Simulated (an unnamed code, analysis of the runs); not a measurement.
# (CH2)2 chain with thiolate ends, between Cu (111) faces with adatoms

Aim: how well does this molecule conduct, and through which levels?

Main program and level: unnamed code; DFT PBE, plane waves, PAW; relaxation of a junction, electrodes held but for their tips, in the first sound run; inputs show where later runs differ.

This is a report of a sequence of runs, with most program output left out.

### Step 1. Starting point

The cell holds 55 atoms: 47 Cu, 2 S, 2 C and 4 H. Its edges and angles: a = 7.700 Å, b = 7.700 Å, c = 19.871 Å, α = 90.0°, β = 90.0°, γ = 60.0°. Electrodes: Cu (111) 3x3 face with an adatom; the apex atoms were set 7.589 Å apart; the free molecule is SCCS. Regions: lower lead, 28 atoms (28 Cu); bridge, 8 atoms (2 S, 2 C and 4 H); upper lead, 19 atoms (19 Cu). The structure is stacked along c, and the current runs across the ab planes.

### Step 2. Relaxation of the scattering region

The bridge and the electrodes' tips relax, while 45 atoms stay at the lead's spacing, so that the ends still repeat as a lead. A lower cutoff serves here, since only the geometry is wanted.

Contents of input.yaml:

```yaml
crystal:
  lattice:
    - [7.7003928471, 0.0, 0.0]
    - [3.8501964236, 6.6687358247, 0.0]
    - [0.0, 0.0, 19.8705302066]
  atoms:
    - { symbol: Cu, position: [0.833333333, 0.833333333, 0.0] }
    - { symbol: Cu, position: [0.833333333, 0.166666667, 0.0] }
    - { symbol: Cu, position: [0.833333333, 0.5, 0.0] }
    - { symbol: Cu, position: [0.166666667, 0.833333333, 0.0] }
    - { symbol: Cu, position: [0.166666667, 0.166666667, 0.0] }
    - { symbol: Cu, position: [0.166666667, 0.5, 0.0] }
    - { symbol: Cu, position: [0.5, 0.833333333, 0.0] }
    - { symbol: Cu, position: [0.5, 0.166666667, 0.0] }
[... 43 atom lines left out ...]
    - { symbol: Cu, position: [0.722222222, 0.055555556, 0.894528155] }
    - { symbol: Cu, position: [0.055555556, 0.388888889, 0.894528155] }
    - { symbol: Cu, position: [0.055555556, 0.722222222, 0.894528155] }
    - { symbol: Cu, position: [0.055555556, 0.055555556, 0.894528155] }
kpoints:
  mp_grid: { grid: [2, 2, 1] }
scf:
  occupations: { method: fermi_dirac, width: 0.1 }
hamiltonian:
  xc: pbe
relax:
  constraints:
    - { sites: [0, 1, 2, 3, 4, 5, 6, 7, 8, 9, 10, 11, 12, 13, 14, 15, 16, 17, 18, 19, 20, 21, 22, 23, 24, 25, 26, 37, 38, 39, 40, 41, 42, 43, 44, 45, 46, 47, 48, 49, 50, 51, 52, 53, 54] }
  f_tol: 0.06
  max_steps: 35
basis:
  ecutwfc: "350 eV"
```

Launch:

```console
> dft run input.yaml --threads 8 --pin off --max-ram 20480MiB --backend cpu --events-out ev --progress --plain --runs-dir out
```

Wall time 1.8 min (8 threads of Intel Xeon at 2.70GHz, shared host); peak memory 6.9 GiB.

This run has no spin polarisation although its electron count is odd.

The steps of the relaxation:

| step | energy less that of the first step (eV) | largest force component (eV/Å) |
| --- | --- | --- |
| 1 | 0.0000 | 1.1827 |
| 2 | -0.2250 | 0.6134 |
| 3 | -0.2856 | 0.2631 |
| 4 | -0.2930 | 0.0452 |
| 5 | -0.2930 | 0.0452 |

Forces are held to the 2 operations that the run works with; a distortion that breaks them can't arise in this run.

The atoms that moved most (Å):

| atom | dx | dy | dz | length |
| --- | --- | --- | --- | --- |
| S29 | 0.185 | -0.007 | -0.100 | 0.210 |
| S32 | -0.185 | 0.007 | 0.100 | 0.210 |
| H34 | 0.135 | 0.016 | 0.126 | 0.186 |
| H35 | -0.135 | -0.016 | -0.126 | 0.186 |
| H33 | 0.106 | 0.025 | 0.136 | 0.174 |
| H36 | -0.106 | -0.025 | -0.136 | 0.174 |
| C30 | 0.093 | 0.009 | 0.033 | 0.100 |
| C31 | -0.093 | -0.009 | -0.033 | 0.100 |

This step gave:

* energy at zero smearing: -313742.0122 eV

The largest force component on a free atom ends at 0.045 eV/Å, under the limit of 0.06. The apex atoms end 7.64 Å apart, and their nearest bridge atoms lie at 2.13 Å (Cu–S) and 2.13 Å (Cu–S).

### Step 3. Transmission

This step: DFT PBE, plane waves, PAW; transmission of a junction between electrodes (unnamed code).

The cell is now read as a scatterer between two semi-infinite leads, named by two sites one period apart. The scattering states in its self-consistent potential are matched to the leads' states at each energy. A mesh across the current samples the surface zone of the faces.

input.yaml: that of step 2 with these lines changed.

```diff
@@ -33,12 +33,12 @@
     - { symbol: Cu, position: [0.722222222, 0.722222222, 0.21094369] }
-    - { symbol: Cu, position: [0.5, 0.5, 0.309032505] }
-    - { symbol: S, position: [0.344171708, 0.499999149, 0.407015863] }
-    - { symbol: C, position: [0.530201719, 0.499999339, 0.463497822] }
-    - { symbol: C, position: [0.469798634, 0.499999439, 0.536502124] }
-    - { symbol: S, position: [0.655828722, 0.4999995, 0.592984078] }
-    - { symbol: H, position: [0.54183761, 0.633079458, 0.452320309] }
-    - { symbol: H, position: [0.674917865, 0.366919286, 0.452320391] }
-    - { symbol: H, position: [0.325082502, 0.633079417, 0.547679605] }
-    - { symbol: H, position: [0.458162666, 0.366919402, 0.547679635] }
-    - { symbol: Cu, position: [0.5, 0.5, 0.690967495] }
+    - { symbol: Cu, position: [0.4978714074, 0.5014059586, 0.307719354] }
+    - { symbol: S, position: [0.368681253, 0.4989024767, 0.4019636873] }
+    - { symbol: C, position: [0.5416331423, 0.5013941706, 0.4651828766] }
+    - { symbol: C, position: [0.4583668577, 0.4986058294, 0.5348171234] }
+    - { symbol: S, position: [0.631318747, 0.5010975233, 0.5980363127] }
+    - { symbol: H, position: [0.5537389668, 0.6367913506, 0.4591802477] }
+    - { symbol: H, position: [0.6912864004, 0.3693184759, 0.4586844452] }
+    - { symbol: H, position: [0.3087135996, 0.6306815241, 0.5413155548] }
+    - { symbol: H, position: [0.4462610332, 0.3632086494, 0.5408197523] }
+    - { symbol: Cu, position: [0.5021285926, 0.4985940414, 0.692280646] }
     - { symbol: Cu, position: [0.277777778, 0.277777778, 0.78905631] }
@@ -62,3 +62,3 @@
 kpoints:
-  mp_grid: { grid: [2, 2, 1] }
+  mp_grid: { grid: [4, 4, 1] }
 scf:
@@ -67,8 +67,8 @@
   xc: pbe
-relax:
-  constraints:
-    - { sites: [0, 1, 2, 3, 4, 5, 6, 7, 8, 9, 10, 11, 12, 13, 14, 15, 16, 17, 18, 19, 20, 21, 22, 23, 24, 25, 26, 37, 38, 39, 40, 41, 42, 43, 44, 45, 46, 47, 48, 49, 50, 51, 52, 53, 54] }
-  f_tol: 0.06
-  max_steps: 35
-basis:
-  ecutwfc: "350 eV"
+output:
+  transmission: { leads: [[46, 8]], e_range: [-0.7, 0.7], de: 0.035, kmesh: [4, 4] }
+  dos: { projected: true, e_range: [-5, 4] }
+  write_potential: true
+  write_density: true
+  volumetric_format: npy
+  elf: true
```

The job ended after 27 min (8 threads; peak memory 15 GiB; 3 h of CPU time).

Numbers from this step:

- energy at zero smearing: -313744.2626 eV
- transmission at the energy nearest the Fermi level, one spin: 0.1107
- step of the lead's Hamiltonian: 50.8 meV
- conductance of the junction: 0.1571 G₀
- conductance of the bulk lead, a 3×3 cell, mean over the mesh: 7.300 G₀
- channels of the bulk lead, one spin, mean over the mesh: 7.312

The transmission, one spin by energy, zero at the Fermi level:

| energy (eV) | transmission, one spin |
| --- | --- |
| -0.700 | 0.172 |
| -0.630 | 0.264 |
| -0.560 | 0.661 |
| -0.490 | 1.04 |
| -0.420 | 1.06 |
| -0.385 | 1.10 |
| -0.350 | 1.08 |
| -0.315 | 0.970 |
| -0.245 | 0.529 |
| -0.175 | 0.249 |
| -0.105 | 0.133 |
| -0.035 | 0.0951 |
| 0.000 | 0.111 |
| 0.035 | 0.212 |
| 0.070 | 0.382 |
| 0.105 | 0.368 |
| 0.175 | 0.0762 |
| 0.245 | 0.0407 |
| 0.315 | 0.0333 |
| 0.350 | 0.0314 |
| 0.420 | 0.0294 |
| 0.490 | 0.0281 |
| 0.560 | 0.0278 |
| 0.630 | 0.0279 |
| 0.700 | 0.0291 |

Table of open channels of the lead, one spin by energy, zero at the Fermi level:

energy (eV), open channels of the lead, one spin and a bar from the least value:
```
   -0.700       5.81 
   -0.665       5.81 
   -0.595       5.81 
   -0.560       5.81 
   -0.490       6.56 ############
   -0.455       6.56 ############
   -0.420       6.56 ############
   -0.350       6.56 ############
   -0.315       6.56 ############
   -0.280       7.19 ######################
   -0.210       7.69 ##############################
   -0.175       7.69 ##############################
   -0.105       7.69 ##############################
   -0.070       7.31 ########################
   -0.035       7.31 ########################
    0.000       7.31 ########################
    0.035       7.31 ########################
    0.070       7.31 ########################
    0.105       7.31 ########################
    0.175       7.31 ########################
    0.210       7.31 ########################
    0.280       7.31 ########################
    0.315       7.31 ########################
    0.350       7.31 ########################
    0.420       7.31 ########################
    0.455       7.31 ########################
    0.490       7.31 ########################
    0.560       7.31 ########################
    0.595       7.31 ########################
    0.665       7.31 ########################
    0.700       7.31 ########################
```

Table of planar mean of the electrostatic potential energy, less the Fermi level by z:

z (Å), planar mean of the electrostatic potential energy, less the Fermi level (eV) and a bar from the least value:
```
      0.0      -17.1 
      0.5       -9.3 ###########
      1.0        0.0 ########################
      1.5       -6.7 ###############
      2.0      -16.8 #
      2.5      -12.0 #######
      3.0       -0.7 #######################
      3.5       -4.1 ##################
      4.0      -15.8 ##
      4.5      -13.8 #####
      5.0       -1.1 ######################
      5.5        2.3 ###########################
      6.0        2.2 ###########################
      6.5        3.0 ############################
      7.0        4.3 ##############################
      7.5        3.7 #############################
      8.0        3.2 ############################
      8.5        3.4 #############################
      9.0        2.6 ############################
      9.5        3.3 #############################
     10.0        4.3 ##############################
     10.5        2.8 ############################
     11.0        3.1 ############################
     11.5        3.3 #############################
     12.0        3.2 ############################
     12.5        4.0 ##############################
     13.0        4.1 ##############################
     13.5        2.7 ############################
     14.0        2.2 ###########################
     14.5        2.1 ###########################
     15.0       -4.2 ##################
     15.5      -15.9 ##
     16.0      -13.6 #####
     16.5       -1.5 ######################
     17.0       -2.5 ####################
     17.5      -14.8 ###
     18.0      -15.4 ##
     18.5       -3.4 ###################
     19.0       -0.8 #######################
     19.5      -12.6 ######
```

Projected DOS an atom over height of the atomic layer and energy from the Fermi level. Layers: Cu9 Cu9 Cu9 Cu S C C S Cu Cu9 Cu9 (hydrogen named only where alone); broadened by a Gaussian of 0.15 eV, since few k-points sample the long cell.

Ten even steps from '_' (0.00 states/eV) to '@' (6.32 states/eV), each cell a mean:
```
______________________
______________________
______________________
______________________
______________________
________::____::______
________--____--______
______..::____::..____
______....____....____
::::--==..____..==--::
++**##@@________@@##**
++++##@@..____..@@##++
++==**##..____..##**==
====****..____..****==
**++**==________==**++
++++==--________--==++
==----..________..----
----::....____....::--
----::____________::--
::::..____________..::
....________________..
....________________..
```
Columns: height of the atomic layer (Å) from 0 to 17.8 (not evenly spaced); rows upwards: energy from the Fermi level (eV) from -4.97 to 1.47.

Electrostatic potential energy in the ca plane at fractional y = 0.499, with atoms of Cu and S and C within 0.2 Å of it. With pseudopotentials it is smooth inside the atoms' cores, unlike the true potential.

Ten even steps from '0' (-32 eV) to '9' (13 eV), each cell a mean:
```
87546887557899999999999999999999999999854688
88778898778999999999999999999999999999877889
88888999889999999999999999999999999999988899
89989999999999999999999999999999999999998999
88888998888999999999999999999889999999988899
88667887667999999999999999986436899999876788
87436886336899999999999999972001799999753588
87546887557887789999975689861120687788854688
88778898778862147999830058862002652147877889
88888999888720005898710035345446720006888899
89989999988710004776641151005888710005899999
88888998888840016521256760005899840027888899
88667887667875567302048884247999975578876788
87436886336898887302048998889999998898753588
87546887557899998621379999999999999999854688
88778898778999999876899999999999999999877889
88888999889999999999999999999999999999988899
89889999989999999999999999999999999999998999
88888998888999999999999999999999999999988899
88667887667899999999999999999999999999876788
87435886336899999999999999999999999999753588
```
Columns run along c (16.0 Å, from fractional 0.06 to 0.86 of the cell; values clipped at the 3rd and 97th percentile), rows up along a (7.7 Å). Atoms in or near the plane, at fractional coordinates: Cu at (0.31, 0.50), S at (0.40, 0.37), C at (0.47, 0.54), C at (0.53, 0.46), S at (0.60, 0.63), Cu at (0.69, 0.50).

Valence density in the ca plane at fractional y = 0.499, with atoms of Cu and S and C within 0.2 Å of it. It is the smooth field of the valence electrons, not physical close to the nuclei.

Values in e/Å³, 11 rows by 16 columns, each cell a mean:
```
 1  0  1  0  1  0  0  0  0  0  0  0  0  0  0  1
17  0  0  0  0  0  0  0  0  0  0  0  0  0  0  0
 5  0  0  0  0  0  0  0  0  0  0  0  0  0  0  0
 0  0  1  0  1  0  0  0  0  0  0  1  1  0  0  1
 4  0  0  0  0  1  5  0  0  1  1  1  1  4  3  0
18  0  0  0  0  4 23  1  1  1  2  1  0 16 11  0
 1  0  1  0  1  1  2  1  1  0  1  1  0  1  1  1
 0  0  1  0  1  0  0  1  1  0  0  0  0  0  0  1
11  0  0  0  0  0  0  0  0  0  0  0  0  0  0  0
12  0  0  0  0  0  0  0  0  0  0  0  0  0  0  0
 0  0  1  0  1  0  0  0  0  0  0  0  0  0  0  1
```
Columns run along c (16.0 Å, from fractional 0.00 to 0.81 of the cell), rows up along a (7.7 Å). Atoms in or near the plane, at fractional coordinates: Cu at (0.00, 0.83), Cu at (0.00, 0.17), Cu at (0.00, 0.50), Cu at (0.31, 0.50), S at (0.40, 0.37), C at (0.47, 0.54), C at (0.53, 0.46), S at (0.60, 0.63), Cu at (0.69, 0.50).

ELF in the ca plane at fractional y = 0.499, with atoms of Cu and S and C within 0.2 Å of it. It is the smooth field of the valence electrons, not physical close to the nuclei.

Ten even steps from '0' (0.00) to '9' (0.92), each cell a mean:
```
12111100000000000000000000001111211211211221
11122100000000000001221000001122212221112212
22222100000000000003554310001222222222222225
22322100000000000015787630000123322222222126
22222110000000000016999852000122222222222223
11122210000001221017999873101111111221112211
22122211100013553016875675211211211211211222
11122111110025764215730485212221211211111221
11222222111135435547863783222222112221112212
22321375224456217977987862474223222222222225
22321486247679659943775532585223322222232126
22222243268579867622542221343123222222222223
11122222486127633456631011121222111221112211
12112212585137620366520001111221211211211222
12112111478899720134310000112221211211111221
11121100258999720011100000011222212221112212
22222100036898620000000000001222222222222225
22322100013666410000000000001223322222222126
22222100001233200000000000001222222222222223
11111100000011000000000000001111111211112211
12111100000000000000000000001111211211211222
```
Columns run along c (16.0 Å, from fractional 0.19 to 1.00 of the cell), rows up along a (7.7 Å). Atoms in or near the plane, at fractional coordinates: Cu at (0.31, 0.50), S at (0.40, 0.37), C at (0.47, 0.54), C at (0.53, 0.46), S at (0.60, 0.63), Cu at (0.69, 0.50).

By hand: the program gives 2.3703 × 10^13 S/m² over the cell's cross-section of 51.35 Å² = 5.135 × 10^-19 m², so one cell conducts 1.217 × 10^-5 S. Divided by G0 = 2e²/h = 7.748 × 10^-5 S this is 0.157 G0, a resistance of 82.2 kΩ.

The conductance is 0.157 G₀; the transmission at the nearest energy alone would give 0.111 G₀, so T(E) varies within the thermal window. The value hangs on where a semilocal functional puts the molecule's levels, which is known only roughly. The lead's Hamiltonian steps by 50.8 meV, which the program calls too much for a lead. The largest term of the program's error estimate is 142 %, from the steps of its leads' Hamiltonians or their offsets.

### Step 4. Conductance and thermopower from T(E)

This step: Landauer integrals over the computed T(E), interpolated linearly between its energies (analysis of the runs above).

Conductance and thermopower are moments of T(E) over the thermal window; sliding the window along E stands for a gate that leaves T(E) rigid.

This step gave:

| Item | Value |
| --- | --- |
| conductance at 300 K, interpolated from T(E) | 0.1610 G₀ |
| thermopower at 300 K | -58.55 μV/K |
| Lorenz number over L0 | 1.164 |

(Part 1 of 2 ends here.)

[Logs are printed without paths, hosts, clocks, repeated set-up lines and the standing remarks that a program may print on its own settings, such as how far it seeks lower states.]

[Hosts, paths, dates, database ids (printed as entryN), source tags and the programs' standing remarks are cut or masked in the printed files.]
